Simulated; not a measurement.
# Simulated STM of Rh(111)-(√3×√3)R30°-Ag surface alloy, part 2 of 2

Aim: Tersoff-Hamann images and vacuum spectra of Rh(111)-(√3×√3)R30°-Ag surface alloy.

Plane-wave DFT, PBE-D3(BJ), built-in PAW (the session's first sound run).

So far, work function, upper face (eV): step 2 (relaxation) 4.99; step 3 (images and spectra) 4.99.

### Step 5. The same run with other settings: crystal.symmetry = {"detect": false}

Another changed input: it repeats the earlier run that gave the images with crystal.symmetry to detect: false; its output block differs too.

The input, input.yaml:

```yaml
crystal:
  lattice:
    - [4.6540305113, 0.0, 0.0]
    - [2.3270152556, 4.0305086528, 0.0]
    - [0.0, 0.0, 23.9297930688]
  atoms:
    - { symbol: Rh, position: [0.0, 0.0, 0.3552057461] }
    - { symbol: Rh, position: [0.3333333333, 0.3333333333, 0.3552057461] }
    - { symbol: Rh, position: [0.6666666667, 0.6666666667, 0.3552057461] }
    - { symbol: Rh, position: [1.7e-09, 0.6666666667, 0.446887735] }
    - { symbol: Rh, position: [0.3333333317, 1.7e-09, 0.446887735] }
    - { symbol: Rh, position: [0.6666666667, 0.3333333317, 0.446887735] }
    - { symbol: Rh, position: [-0.0037083504, 0.3370416837, 0.5370008978] }
    - { symbol: Rh, position: [0.3370416837, 0.6666666667, 0.5370008978] }
    - { symbol: Rh, position: [0.6666666667, -0.0037083504, 0.5370008978] }
    - { symbol: Rh, position: [0.0, 0.0, 0.6269028811] }
    - { symbol: Rh, position: [0.3333333333, 0.3333333333, 0.6269028811] }
    - { symbol: Ag, position: [0.6666666667, 0.6666666667, 0.646265248] }
  symmetry: { detect: false }
kpoints:
  mp_grid: { grid: [18, 18, 1] }
hamiltonian:
  xc: pbe
  dispersion: d3bj
scf:
  occupations: { method: fermi_dirac, width: 0.05 }
  convergence: { dr2_threshold: 1.0e-09 }
  n_extra_bands: 25
efield:
  axis: 3
  dipole_correction: true
  ramp_position: 0.97
  ramp_width: 0.06
output:
  band_densities: [{ e_range: [-1.0, 0] }, { e_range: [0, 1.0] }]
  write_potential: true
  write_density: true
  volumetric_format: npy
```

The run is started by

```bash
dft run input.yaml --threads 4 --pin off --max-ram 6144MiB --backend cpu --events-out ev --progress --plain --runs-dir out
```

The job ended after 4.6 min (4 threads of Intel Xeon Platinum 8259CL at 2.50GHz (Skylake/Cascade Lake), shared host; peak memory 5.6 GiB; 18 min of CPU time).

This step gave:

```
dipole along the normal        : 0.01839 e·Å
step between the vacuum levels : -0.1774 eV
```

Tip height over the top atom over a1 and a2. Constant current at the density 6.694e-04 e/Å^3, sample bias -1 V.

Ten even steps from '_' (2.47 Å) to '@' (2.59 Å):
```
----::....__..::----::::......::
::::::......::--==++++==::......
............::==**####**==::....
__________..::==**%%@@%%**==::__
____________::==**%%@@@@%%**--..
____________..::++##@@@@@@##==::
..______........--++##%%%%##++--
........::::......--==******++--
......::----::......::--======::
......::------::..____..::::::::
____..::--------..________......
______..::------::________......
..________..::::::..______......
::..________........______..::::
--::..________......______..::--
----::..______........____..::--
```
Columns: a1 from 0 to 0.938; rows upwards: a2 from 0 to 0.938.

Tip height over the top atom over a1 and a2. Constant current at the density 7.674e-04 e/Å^3, sample bias +1 V.

Values in Å, 16 rows by 16 columns:
```
2.525 2.525 2.516 2.502 2.490 2.486 2.490 2.498 2.502 2.500 2.491 2.482 2.478 2.485 2.500 2.516
2.511 2.514 2.510 2.500 2.491 2.489 2.496 2.508 2.518 2.521 2.515 2.503 2.491 2.487 2.491 2.502
2.494 2.497 2.496 2.490 2.485 2.487 2.497 2.514 2.530 2.540 2.539 2.528 2.512 2.497 2.489 2.490
2.482 2.482 2.481 2.477 2.475 2.478 2.491 2.512 2.534 2.550 2.556 2.550 2.534 2.514 2.496 2.486
2.479 2.475 2.473 2.470 2.467 2.470 2.482 2.503 2.528 2.550 2.562 2.562 2.550 2.530 2.508 2.490
2.484 2.478 2.475 2.473 2.470 2.469 2.475 2.491 2.515 2.539 2.556 2.562 2.556 2.540 2.518 2.498
2.490 2.485 2.486 2.486 2.484 2.480 2.479 2.485 2.500 2.521 2.540 2.550 2.550 2.539 2.521 2.502
2.490 2.490 2.495 2.501 2.503 2.499 2.492 2.487 2.490 2.502 2.518 2.530 2.534 2.528 2.515 2.500
2.485 2.487 2.498 2.510 2.518 2.518 2.509 2.498 2.490 2.490 2.498 2.508 2.514 2.512 2.503 2.491
2.475 2.479 2.492 2.509 2.524 2.529 2.523 2.510 2.495 2.485 2.484 2.490 2.496 2.497 2.491 2.482
2.470 2.469 2.480 2.499 2.518 2.529 2.529 2.518 2.501 2.486 2.478 2.479 2.486 2.489 2.487 2.478
2.475 2.467 2.470 2.484 2.503 2.518 2.523 2.518 2.503 2.486 2.475 2.475 2.482 2.490 2.491 2.485
2.490 2.477 2.470 2.473 2.486 2.501 2.510 2.509 2.499 2.484 2.473 2.473 2.482 2.494 2.502 2.500
2.510 2.496 2.481 2.473 2.475 2.486 2.495 2.498 2.492 2.480 2.470 2.470 2.481 2.497 2.511 2.516
2.525 2.514 2.497 2.482 2.475 2.478 2.485 2.490 2.487 2.479 2.469 2.467 2.477 2.496 2.514 2.525
2.531 2.525 2.511 2.494 2.482 2.479 2.484 2.490 2.490 2.485 2.475 2.470 2.475 2.490 2.510 2.525
```
Columns: a1 from 0 to 0.938; rows upwards: a2 from 0 to 0.938.

| quantity | this run | earlier run | difference |
| --- | --- | --- | --- |
| work function, upper face (eV) | 4.989 | 4.989 | -8.2e-5 |
| work function, lower face (eV) | 5.166 | 5.166 | 9.2e-5 |
| dipole along the normal (e·Å) | 0.01839 | 0.01837 | 1.8e-5 |
| decay constant at -1 V (Å⁻¹) | 1.226 | 1.226 | -4.2e-6 |
| corrugation at -1 V, setpoint from 2.5 Å (Å) | 0.1258 | 0.1258 | 3.9e-6 |
| decay constant at +1 V (Å⁻¹) | 1.104 | 1.104 | -7.6e-6 |
| corrugation at +1 V, setpoint from 2.5 Å (Å) | 0.09694 | 0.09694 | 4.9e-6 |

Nothing in the table moves by 0.01 in its unit (for the dipole 0.5 % and 5e-5 e·Å). The run took 12 SCF cycles against 11.

### Step 6. What came out

```json
{"work function": "4.99 eV", "filled states, sample bias -0.3 V, setpoint the mean density at 2.5 Å": "corrugation 0.087 Å, highest over Rh", "filled states, sample bias -0.3 V, setpoint the mean density at 4 Å": "corrugation 0.012 Å, highest over Rh", "filled states, sample bias -1 V, setpoint the mean density at 2.5 Å": "corrugation 0.13 Å, highest over Ag", "filled states, sample bias -1 V, setpoint the mean density at 4 Å": "corrugation 0.039 Å, highest over Ag", "filled states, sample bias -2 V, setpoint the mean density at 2.5 Å": "corrugation 0.25 Å, highest over Ag", "filled states, sample bias -2 V, setpoint the mean density at 4 Å": "corrugation 0.12 Å, highest over Ag", "empty states, sample bias +0.3 V, setpoint the mean density at 2.5 Å": "corrugation 0.13 Å, highest over Rh", "empty states, sample bias +0.3 V, setpoint the mean density at 4 Å": "corrugation 0.016 Å, highest over Rh", "empty states, sample bias +1 V, setpoint the mean density at 2.5 Å": "corrugation 0.097 Å, highest over Ag", "empty states, sample bias +1 V, setpoint the mean density at 4 Å": "corrugation 0.030 Å, highest over Ag", "empty states, sample bias +2 V, setpoint the mean density at 2.5 Å": "corrugation 0.15 Å, highest over Ag", "empty states, sample bias +2 V, setpoint the mean density at 4 Å": "corrugation 0.053 Å, highest over Ag"}
```

What this shows: The bright spots lie over Rh or, by bias and height, over Ag in the filled states and over Rh or, by bias and height, over Ag in the empty states, with corrugations from 0.012 to 0.25 Å. Between 3 and 5 Å the density falls as exp(−2κz) with κ from 1.04 to 1.27 Å⁻¹, so the current drops by a factor of 8.0 to 13 per ångström. The Tersoff-Hamann model takes an s-wave tip and leaves out forces between tip and sample. Images nearer than 3 Å are at the edge of what it can describe. The in-plane cell was held at the value typed in, not relaxed. Spin-orbit coupling is left out, which matters for the bands of elements this heavy.

[Logs are printed without paths, hosts, clocks, repeated set-up lines and the standing remarks that a program may print on its own settings, such as how far it seeks lower states.]

[Hosts, paths, dates, database ids (printed as entryN), source tags and the programs' standing remarks are cut or masked in the printed files.]
